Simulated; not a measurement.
# Simulated XPS, UPS and emission spectra of MgI2

Aim: the valence spectrum of MgI2 from He I to hard X-rays, and which orbitals make each feature.

Method: DFT, r2SCAN, plane-wave PAW, default files, scalar-relativistic, in the first sound run; inputs show where later runs differ.

The database entry behind the starting cell has ideal inner coordinates that were not refined, so it need not match the best structure at ambient conditions.

### Step 1. The structure

It takes space group P-3m1 (No. 164, trigonal). Conventional cell: a = 4.140 Å, b = 4.140 Å, c = 6.880 Å, α = 90.00°, β = 90.00°, γ = 120.00°. Nearest to I lie 3 Mg at 2.94 Å. Nearest to Mg lie 6 I at 2.94 Å. Farther neighbours and most contacts between anions are not listed.

### Step 2. Self-consistent run, DOS and bands

First the ground state, then the DOS by atom and shell, which the cross sections turn into spectra. The DOS is taken on a denser mesh than the density.

The input, input.yaml:

```yaml
crystal:
  lattice:
    - [4.14, 0.0, 0.0]
    - [-2.07, 3.5853451717, 0.0]
    - [0.0, 0.0, 6.88]
  atoms:
    - { symbol: I, position: [0.6666666667, 0.3333333333, 0.75] }
    - { symbol: I, position: [0.3333333333, 0.6666666667, 0.25] }
    - { symbol: Mg, position: [0.0, 0.0, 0.0] }
kpoints:
  mp_grid: { grid: [6, 6, 4] }
  band_path:
    path:
      - [[0.0, 0.0, 0.0], [0.5, 0.0, 0.0], [0.333333, 0.333333, 0.0], [0.0, 0.0, 0.0], [0.0, 0.0, 0.5], [0.5, 0.0, 0.5], [0.333333, 0.333333, 0.5], [0.0, 0.0, 0.5]]
      - [[0.5, 0.0, 0.5], [0.5, 0.0, 0.0]]
      - [[0.333333, 0.333333, 0.5], [0.333333, 0.333333, 0.0]]
    npoints: 10
scf:
  occupations: { method: fermi_dirac, width: 0.02 }
  n_extra_bands: 10
hamiltonian:
  xc: r2scan
  pseudopotentials: { kind: paw }
output:
  forces: true
  stress: true
  dos:
    projected: true
    de: 0.05
    e_range: [-28, 12]
    nscf_kmesh: { grid: [12, 12, 8] }
  fatbands: true
```

Started as:

```bash
$ dft run input.yaml --threads 2 --pin off --max-ram 4096MiB --backend cpu --events-out ev --progress --plain --runs-dir out
```

Numbers of over 12 decimals in the logs are rounded to 6 here.

Log:

```text
scf.n_extra_bands = 10 over 22 filled bands (N_el = 44.0): the run solves 32 bands
Engine: dft, x86_64-unknown-linux-gnu
Pseudopotentials: kind: paw
Pseudopotential: I, paw, valence charge 17, recommended cutoff 500 eV (meta_gga), I.paw
Pseudopotential: Mg, paw, valence charge 10, recommended cutoff 500 eV (meta_gga), Mg.paw
Functional definition: r2SCAN
  parameter k0 = 0.174
  parameter k1 = 0.065
  parameter a1 = 4.9479
  exchange = r2scan_x(k0 = k0, k1 = k1, a1 = a1)
  correlation = r2scan_c
Crystal: 3 atoms, lattice volume = 102.122 Å³
Basis set: ecut = 500 eV, 2575 PW (Γ), exchange–correlation on 128×128×216 points (64 copies of the dense FFT grid, shifted against one another)
Bands: 32, of which v1, the nominal top of the filled ones, is band 22 counted from 1 (21 counted from 0)
Symmetry: 12 space group operations
Space group: P-3m1 (ITA 164), of the structure as read, at distance tolerance 4.7e-5 Å
k-points: 24 of 144
Non-local potential: I, projectors of the file, l = 0: 2, l = 1: 2, l = 2: 2, l = 3: 2
Non-local potential: Mg, projectors of the file, l = 0: 3, l = 1: 2, l = 2: 1
PAW form: soft (Blöchl's): semilocal exchange-correlation on the pseudo side does not see the compensation charge
PAW frozen core: I, regenerated for the run's functional (the file was generated under x = pbe(κ = 0.804, μ = 0.219515), c = pbe(β = 0.066725))
PAW frozen core: Mg, regenerated for the run's functional (the file was generated under x = pbe(κ = 0.804, μ = 0.219515), c = pbe(β = 0.066725))
PAW one-centre angular grid: I, 590 points (default); XC on 160 Gauss nodes
PAW one-centre angular grid: Mg, 302 points (default); XC on 224 Gauss nodes
Initial density: superposition of atomic densities (neutral atoms: chi_scale 0, normalization atom), corrected by the library's trained network
Initial wavefunctions: pseudopotential atomic-orbital guess
Functional: x = r2scan, c = r2scan; τ floored in thin density (d = 2e-4 eV/Å³)
SCF iter   1: F=—  HF=-16986.079803 eV  |F-HF|=—  |Δ(HF+E_count)|=         —  Δρ=4.25e-3  dr2=1.60e-2  dr2_τ=2.37e-3  ethr=1.77e-3  ⟨swp⟩=7.7  Hψ=4129  notcnv=0  defer=5
preconditioner: auto → Resta (q_TF=auto, 2.371 Å⁻¹)  ε∞=2.3  [insulator: Δε(μ)=4.093 eV  Ē_g=12.801 eV  σ=0.020 eV  W_gap=1.00  n_scr=22 (ndim 8)  ℏωp=14.7 eV  f_vac=0.079  D(μ)=0.00/eV (n_scr^D=0)  ε∞_Penn≈2.3]
SCF iter   2: F=—  HF=-16986.109471 eV  |F-HF|=—  |Δ(HF+E_count)|=   2.97e-2  Δρ=1.97e-3  dr2=4.13e-3  dr2_τ=7.66e-5  ethr=3.64e-5  ⟨swp⟩=3.0  Hψ=1794  notcnv=0  defer=76
SCF iter   3: F=—  HF=-16986.109746 eV  |F-HF|=—  |Δ(HF+E_count)|=   2.74e-4  Δρ=5.16e-4  dr2=2.53e-4  dr2_τ=1.30e-5  ethr=9.38e-6  ⟨swp⟩=3.0  Hψ=1384  notcnv=0  defer=76
SCF iter   4: F=—  HF=-16986.109814 eV  |F-HF|=—  |Δ(HF+E_count)|=   6.86e-5  Δρ=1.19e-4  dr2=1.59e-5  dr2_τ=4.77e-7  ethr=5.76e-7  ⟨swp⟩=2.0  Hψ=884  notcnv=0  defer=76
SCF iter   5: F=—  HF=-16986.109816 eV  |F-HF|=—  |Δ(HF+E_count)|=   2.10e-6  Δρ=2.99e-5  dr2=1.75e-6  dr2_τ=3.94e-8  ethr=3.62e-8  ⟨swp⟩=3.0  Hψ=1248  notcnv=0  defer=76
SCF iter   6: F=-16986.109816 eV  HF=-16986.109816 eV  |F-HF|=1.81e-8  |Δ(HF+E_count)|=   2.25e-7  Δρ=8.16e-6  dr2=5.92e-8  dr2_τ=1.01e-9  ethr=2.27e-10  ⟨swp⟩=9.8  Hψ=4497  notcnv=0
SCF 1 converged in 6 iterations: F = -16986.109816 eV  dr2 = 5.92e-8
  greatest PAW one-centre occupation: 1.000 electrons in one spin orbital (limit 2), on the Mg atom at site 2 (counted from 0), in its partial waves of l = 0
NSCF: frozen V_eff on 93 k-points
NSCF: frozen V_eff on 131 k-points
SCF converged after 6 iterations
Free energy (F): -16986.109816 eV
Harris-Foulkes:  -16986.109816 eV  (|F-HF|=1.81e-8)
Internal energy: -16986.109816 eV  (E = F + TS)
E sigma→0 (E₀):  -16986.109816 eV
Fermi energy:    6.720842 eV
--- Per-component energies (eV) ---
  E_band       = -1166.267030
  E_kinetic    = 452.984895
  E_local      = -5732.247116  (includes V_loc(G=0)·N_el)
  E_nonlocal   = -85.060940
  E_hartree    = 2699.631791
  E_xc         = -269.117052
  E_vxc        = -318.640704  (∫ρ·V_xc dr)
  E_paw        = -9975.168454  (= ΣΔE_a)
  E_vpaw       = -901.308943  (= ΣTr[D̂ρ^β])
  E_aug_tail   = -0.000058  (compensation charges beyond the density's cutoff)
  E_vtau       = 18.739630  (kinetic-family band-sum trace: ∫τ·v_τ [+ j·A + Jᵃ·Aᵃ] dr)
  E_ewald      = -4077.252780
  E_core_change = 0.119898  (= ΣΔE_core)
  E_smearing   = -0.000000  (= −TS)
  E_closure    = 0.000000  (closes the sum)
  Σ components = -16986.109816   (vs F -16986.109816, Δ=0.00e0)
--- Forces (eV/Å), atoms counted from 1 ---
  atom   1  I      0.00000000    -0.00000000     0.29967301
  atom   2  I      0.00000000     0.00000000    -0.29967301
  atom   3  Mg     0.00000000     0.00000000     0.00000000
  max |Σ_I F_I| component: 0.00e0 eV/Å
--- Stress (GPa, compression-positive) ---
        0.417741       0.000000       0.000000
       -0.000000       0.417741       0.000000
        0.000000       0.000000      -0.385663
  P = ⅓ Tr σ = 0.1499 GPa (1.499 kbar)
--- Band table (eV; the first three rows and the last of 24) ---
  k-point 0: bands = [... 18 lower, 4.2886, 4.6520, 4.6729, 4.6729, 9.1377, 10.2090, 12.1195, 12.1195, ... 6 higher]
  k-point 1: bands = [... 18 lower, 4.3357, 4.3357, 4.6232, 4.6232, 9.6807, 10.2709, 12.0031, 12.0031, ... 6 higher]
  k-point 2: bands = [... 18 lower, 4.4121, 4.4121, 4.5443, 4.5443, 10.1767, 10.3129, 11.9082, 11.9082, ... 6 higher]
  k-point 23: bands = [... 18 lower, 1.9021, 2.3986, 4.1009, 4.1009, 10.0274, 10.8894, 10.8894, 12.4140, ... 6 higher]
```

It took 55 s on 2 threads of AMD EPYC 7R43, shared host; peak memory 0.68 GiB.

The column dr2 measures how far the density is from self-consistency, as an energy; F and HF (Harris–Foulkes) agree once it is small.

Numbers from this step:

```yaml
free_energy: -16986.1098 eV
fermi_energy: 6.721 eV
symmetry_operations: 12
pressure: 0.1499 GPa
gap_on_the_k_mesh: 4.116 eV
zero_of_energy: valence-band maximum
share_of_occupied_states_in_no_projected_shell: 0.0135 of the occupied states in the window
gap_on_the_path: 4.092 eV
least_direct_gap_on_the_path: 4.465 eV
valence_top_on_path: 0 eV
```

Electronic bands along the path, in eV, zero at the valence-band maximum; v1 is the highest filled band, c1 the lowest empty one:

```
    point     v4     v3     v2     v1    c1    c2    c3
        Γ  -0.38  -0.02   0.00   0.00  4.46  5.54  7.45
  halfway  -1.52  -0.93  -0.28  -0.18  5.17  6.13  6.86
        M  -1.96  -1.32  -0.96  -0.42  4.27  5.91  5.96
  halfway  -1.86  -1.83  -1.03  -1.03  4.49  6.50  6.99
        K  -2.31  -1.91  -1.33  -1.33  4.32  7.86  7.86
  halfway  -2.08  -0.95  -0.63  -0.34  5.34  6.76  7.30
        Γ  -0.38  -0.02   0.00   0.00  4.46  5.54  7.45
  halfway  -0.34  -0.34  -0.05  -0.05  5.01  5.60  7.33
        A  -0.26  -0.26  -0.13  -0.13  5.50  5.64  7.24
  halfway  -1.10  -1.04  -0.74  -0.42  4.97  6.32  7.07
        L  -1.13  -1.10  -0.86  -0.71  4.12  5.68  6.21
  halfway  -1.93  -1.65  -0.66  -0.62  4.76  6.02  6.62
        H  -2.77  -2.27  -0.57  -0.57  5.36  6.22  6.22
  halfway  -1.42  -1.11  -0.74  -0.66  5.21  6.50  7.40
        A  -0.26  -0.26  -0.13  -0.13  5.50  5.64  7.24
jump to L  -1.13  -1.10  -0.86  -0.71  4.12  5.68  6.21
  halfway  -1.62  -1.24  -0.80  -0.55  4.12  5.58  6.64
        M  -1.96  -1.32  -0.96  -0.42  4.27  5.91  5.96
jump to H  -2.77  -2.27  -0.57  -0.57  5.36  6.22  6.22
  halfway  -2.59  -2.08  -0.91  -0.91  4.75  6.87  6.87
        K  -2.31  -1.91  -1.33  -1.33  4.32  7.86  7.86
```

Of the projections kept (I s, I p, Mg s, not projected), the largest for each band there; the rest of the weight can lie on other orbitals:

| point | v4 | v3 | v2 | v1 | c1 | c2 | c3 |
| --- | --- | --- | --- | --- | --- | --- | --- |
| Γ | I p 0.99 | I p 0.99 | I p 0.98 | I p 0.98 | Mg s 0.67 | not projected 1.00 | not projected 0.99 |
| M | I p 0.98 | I p 0.97 | I p 0.96 | I p 0.99 | Mg s 0.55 | not projected 0.93 | not projected 0.99 |
| K | I p 0.96 | I p 0.97 | I p 0.99 | I p 0.99 | Mg s 0.55 | not projected 0.96 | not projected 0.96 |
| Γ | I p 0.99 | I p 0.99 | I p 0.98 | I p 0.98 | Mg s 0.67 | not projected 1.00 | not projected 0.99 |
| A | I p 0.98 | I p 0.98 | I p 0.99 | I p 0.99 | Mg s 0.57 | not projected 1.00 | not projected 0.99 |
| L | I p 0.96 | I p 0.97 | I p 0.99 | I p 0.99 | Mg s 0.65 | not projected 0.98 | not projected 0.98 |

The electronic bands as a text plot (rows in eV, shown from -8.0 to 6.0 only):

```
    5.7 |++     ++         + +++++++++  +++++        ++++++++
    5.1 | ++++           ++ +   ++    +      ++++++++        ++
    4.5 |+    +++++++++++    +++       +++  +               +  ++
    3.9 |                                 ++             +++
    3.3 |
    2.8 |
    2.2 |
    1.6 |
    1.0 |
    0.4 |
   -0.1 |********         *************              ****   *
   -0.7 |**** *****    *******  *   *******************  ******
   -1.3 |  ***************       ***   ******     ***  ******  **
   -1.9 |   ************  **        ***      ** **** **    ** ***
   -2.5 |    **** ********        ******      **** ******    ****
   -3.1 |   **** *  ********     *     **************    ********
   -3.6 |***    ****        *****        *****           ****
   -4.2 |
   -4.8 |
   -5.4 |
   -6.0 |
   -6.5 |
   -7.1 |
   -7.7 |
         Γ      M    K        Γ   A       L    H       A|L M|H  K
```

The DOS has structure finer than the step of the table below, so its rows give means over 1 eV, whole bins alone (the curve runs from -13.9 to 9.92 eV). Peaks (eV: height): total -11.5: 11.7, -3.3: 4.27, -0.6: 8.25, 7.5: 5.42; I 5p -3.3: 3.25, -0.6: 8.12; I 5s -11.5: 11.5; Mg 3s -12.2: 0.223, -3.3: 0.899, 4.5: 0.979; Mg 3p* 7.0: 3.65, 7.5: 5.23, 7.9: 4.64, 9.7: 3.50.

* holds the states left over by the projection beside any projected weight of its own. DOS against E, zero at the valence-band maximum; means over each step; values in states/eV/cell:

```
E (eV)  total     I 5p     I 5s    Mg 3s   Mg 3p*
   -13      0        0        0        0        0
   -12   3.02   0.0260     2.85    0.138  0.00568
   -11  0.984  0.00406    0.971  0.00635  0.00223
   -10      0        0        0        0        0
    -9      0        0        0        0        0
    -8      0        0        0        0        0
    -7      0        0        0        0        0
    -6      0        0        0        0        0
    -5      0        0        0        0        0
    -4  0.182    0.142  0.00247   0.0369  0.00109
    -3   3.02     2.54   0.0708    0.365   0.0388
    -2   2.46     2.36   0.0114   0.0288   0.0598
    -1   4.81     4.69   0.0113   0.0207   0.0890
     0   1.53     1.51  0.00164  0.00139   0.0195
     1      0        0        0        0        0
     2      0        0        0        0        0
     3      0        0        0        0        0
     4  0.375   0.0786  0.00477    0.212   0.0793
     5   1.57    0.343   0.0478    0.807    0.369
     6   1.77   0.0522   0.0114   0.0931     1.62
     7   3.09   0.0748  0.00604   0.0706     2.93
     8   3.58   0.0812  0.00434   0.0624     3.43
     9   1.81   0.0162  0.00185   0.0291     1.76
```

This run's widths, added to any smearing of the DOS itself: Gaussian 0.45 eV, Lorentzian 0.2 eV plus 0.05 an eV of depth. Intensity against binding energy, zero at the valence-band maximum; values in % of the maximum within 13 eV:

| binding energy (eV) | 21.2 eV | 40.8 eV | 900 eV | 1486.7 eV | 5414.7 eV |
| --- | --- | --- | --- | --- | --- |
| -1.0 | 2.30 | 2.33 | 2.39 | 2.39 | 2.42 |
| -0.5 | 5.23 | 5.26 | 5.33 | 5.33 | 5.36 |
| 0.0 | 29.4 | 29.4 | 29.4 | 29.4 | 29.5 |
| 0.5 | 91.9 | 91.8 | 91.8 | 91.8 | 91.8 |
| 1.0 | 86.7 | 86.8 | 86.8 | 86.8 | 86.8 |
| 1.5 | 66.2 | 66.6 | 66.6 | 66.5 | 66.6 |
| 2.0 | 50.8 | 51.2 | 51.3 | 51.3 | 51.3 |
| 2.5 | 41.6 | 42.4 | 42.7 | 42.6 | 42.7 |
| 3.0 | 47.8 | 50.4 | 51.0 | 50.6 | 50.6 |
| 3.5 | 28.2 | 30.5 | 30.7 | 30.3 | 30.1 |
| 4.0 | 6.84 | 7.36 | 7.53 | 7.44 | 7.47 |
| 4.5 | 2.56 | 2.76 | 2.96 | 2.93 | 3.02 |
| 5.0 | 1.47 | 1.60 | 1.83 | 1.82 | 1.93 |
| 5.5 | 0.983 | 1.10 | 1.36 | 1.36 | 1.49 |
| 6.0 | 0.714 | 0.829 | 1.14 | 1.14 | 1.30 |
| 6.5 | 0.546 | 0.672 | 1.05 | 1.05 | 1.24 |
| 7.0 | 0.433 | 0.578 | 1.04 | 1.04 | 1.27 |
| 7.5 | 0.353 | 0.528 | 1.11 | 1.11 | 1.40 |
| 8.0 | 0.294 | 0.514 | 1.26 | 1.27 | 1.65 |
| 8.5 | 0.248 | 0.540 | 1.55 | 1.55 | 2.06 |
| 9.0 | 0.213 | 0.620 | 2.05 | 2.06 | 2.78 |
| 9.5 | 0.185 | 0.800 | 2.97 | 2.99 | 4.09 |
| 10.0 | 0.162 | 1.21 | 4.92 | 4.96 | 6.83 |
| 10.5 | - | 2.30 | 10.0 | 10.1 | 14.0 |
| 11.0 | - | 6.06 | 27.5 | 27.8 | 38.6 |
| 11.5 | - | 13.3 | 60.5 | 61.0 | 84.9 |
| 12.0 | - | 10.6 | 46.4 | 46.7 | 64.8 |
| 12.5 | - | 4.54 | 19.3 | 19.4 | 26.8 |
| 13.0 | - | 1.86 | 7.82 | 7.86 | 10.9 |
| 13.5 | - | 0.979 | 4.04 | 4.06 | 5.60 |

Maxima picked by a test of local sharpness, so broad peaks and shoulders can be missing; peaks within 0.45 eV of a curve's cut are left out. Valence peaks, by row:

| photon energy (eV) | binding energy (eV) | height (% of the maximum within 13 eV) | main shell | its share (%) |
| --- | --- | --- | --- | --- |
| 21.2 | 2.951 | 48.11 | I 5p | 99.19 |
| 21.2 | 0.7006 | 100 | I 5p | 99.94 |
| 40.8 | 11.65 | 13.86 | I 5s | 91.61 |
| 40.8 | 3.001 | 50.61 | I 5p | 93.39 |
| 40.8 | 0.7006 | 100 | I 5p | 99.37 |
| 900 | 11.6 | 62.91 | I 5s | 98.53 |
| 900 | 3.001 | 51.19 | I 5p | 92.42 |
| 900 | 0.7006 | 100 | I 5p | 99.46 |
| 1487 | 11.6 | 63.37 | I 5s | 98.71 |
| 1487 | 3.001 | 50.75 | I 5p | 93.28 |
| 1487 | 0.7006 | 100 | I 5p | 99.52 |
| 5415 | 11.6 | 88.16 | I 5s | 99.24 |
| 5415 | 2.951 | 50.79 | I 5p | 93.47 |
| 5415 | 0.7006 | 100 | I 5p | 99.44 |

The intensity, Mg L2,3 has structure finer than the step of the table below, so its rows give means over 0.5 eV, whole bins alone (the curve runs from -13.9 to 1.42 eV). Peaks (eV: height): -11.98: 19.1, -3.28: 98.3.

Shapes are the site's partial DOS without matrix elements, which overweights lines from ligand s bands. Table of intensity, Mg L2,3 by emission energy less the core level's binding energy, zero at the valence-band maximum; means over each step:

| emission energy less the core level's binding energy (eV) | intensity, Mg L2,3 (% of the unpolarised maximum) |
| --- | --- |
| -13.5 | 1.14 |
| -13.0 | 2.67 |
| -12.5 | 9.16 |
| -12.0 | 17.9 |
| -11.5 | 11.0 |
| -11.0 | 3.36 |
| -10.5 | 1.31 |
| -10.0 | 0.721 |
| -9.5 | 0.472 |
| -9.0 | 0.348 |
| -8.5 | 0.280 |
| -8.0 | 0.246 |
| -7.5 | 0.233 |
| -7.0 | 0.239 |
| -6.5 | 0.267 |
| -6.0 | 0.326 |
| -5.5 | 0.445 |
| -5.0 | 0.701 |
| -4.5 | 1.40 |
| -4.0 | 5.63 |
| -3.5 | 57.7 |
| -3.0 | 64.4 |
| -2.5 | 11.3 |
| -2.0 | 6.70 |
| -1.5 | 5.67 |
| -1.0 | 4.25 |
| -0.5 | 2.03 |
| 0.0 | 0.347 |
| 0.5 | 0.181 |
| 1.0 | 0.138 |

Sums over each group's atoms; left-over states aren't shared out by site. Site centres, by row:

```
group  element  shell  occupied states  centre of occupied part (eV)  centre up to the window's top (eV)
   I1        I     5s            3.915                        -11.43                               -11.1
   I1        I     5p            11.27                        -1.584                               -1.18
  Mg3       Mg     3s            0.597                        -5.191                                2.03
```

Window up to 9.9 eV. Shell moments, by row:

```csv
element,shell,occupied states an atom,centre of occupied part (eV),rms width of occupied part (eV),centre up to the window's top (eV),rms width up to the window's top (eV)
I,5s,1.957,-11.43,1.424,-11.1,2.75
I,5p,5.636,-1.584,1.122,-1.18,2.024
Mg,3s,0.597,-5.191,3.86,2.03,5.45
Mg,3p*,0.216,-1.934,2.063,7.56,1.833
```

The spectra weight each projected shell by its atomic cross section (Dirac–Hartree–Slater) and angular factor, for linear light with the analyser at 54.7° from the polarisation. Broadening, on top of any smearing of the DOS itself: a Gaussian of 0.45 eV and a Lorentzian of 0.2 eV plus 0.05 times the binding energy (full widths), Fermi edge at 300 K. Curves are cut 10 eV under the photon energy, above any shell that the free atom's threshold puts out of reach, or at the lower edge of the window: 10.4 eV at 21.2 eV, 13.9 eV at 40.8 eV, 13.9 eV at 900 eV, 13.9 eV at 1486.7 eV and 13.9 eV at 5414.7 eV. A star in tables and legends marks shells that hold the states left over by the projection (1.4 % of the filled ones), a stand-in for orbitals that the files don't project on. Dipole terms alone, which is rough above 3 keV; no background, satellites or final-state effects.

Share of each shell in the spectrum's area (%), by photon energy:

```
shell  21.2 eV  40.8 eV  900 eV  1486.7 eV  5414.7 eV
 I 5s      0.0      8.0    29.9       30.2       37.8
 I 5p     99.7     89.5    68.9       68.9       61.7
Mg 3s      0.3      2.1     1.1        0.9        0.4
```

At this level the gap is 4.09 eV on the path.

(Continued in part 2 of 4.)

[Logs are printed without paths, hosts, clocks, repeated set-up lines and the standing remarks that a program may print on its own settings, such as how far it seeks lower states.]

[Hosts, paths, dates, database ids (printed as entryN), source tags and the programs' standing remarks are cut or masked in the printed files.]

[Maps of the electrostatic potential energy from the program leave out the sawtooth potential of an applied field or a dipole correction, so their vacuum need not be flat; work functions include it.]

[Peak lists hold at most the 14 tallest peaks of each spectrum; further lines can be left out.]
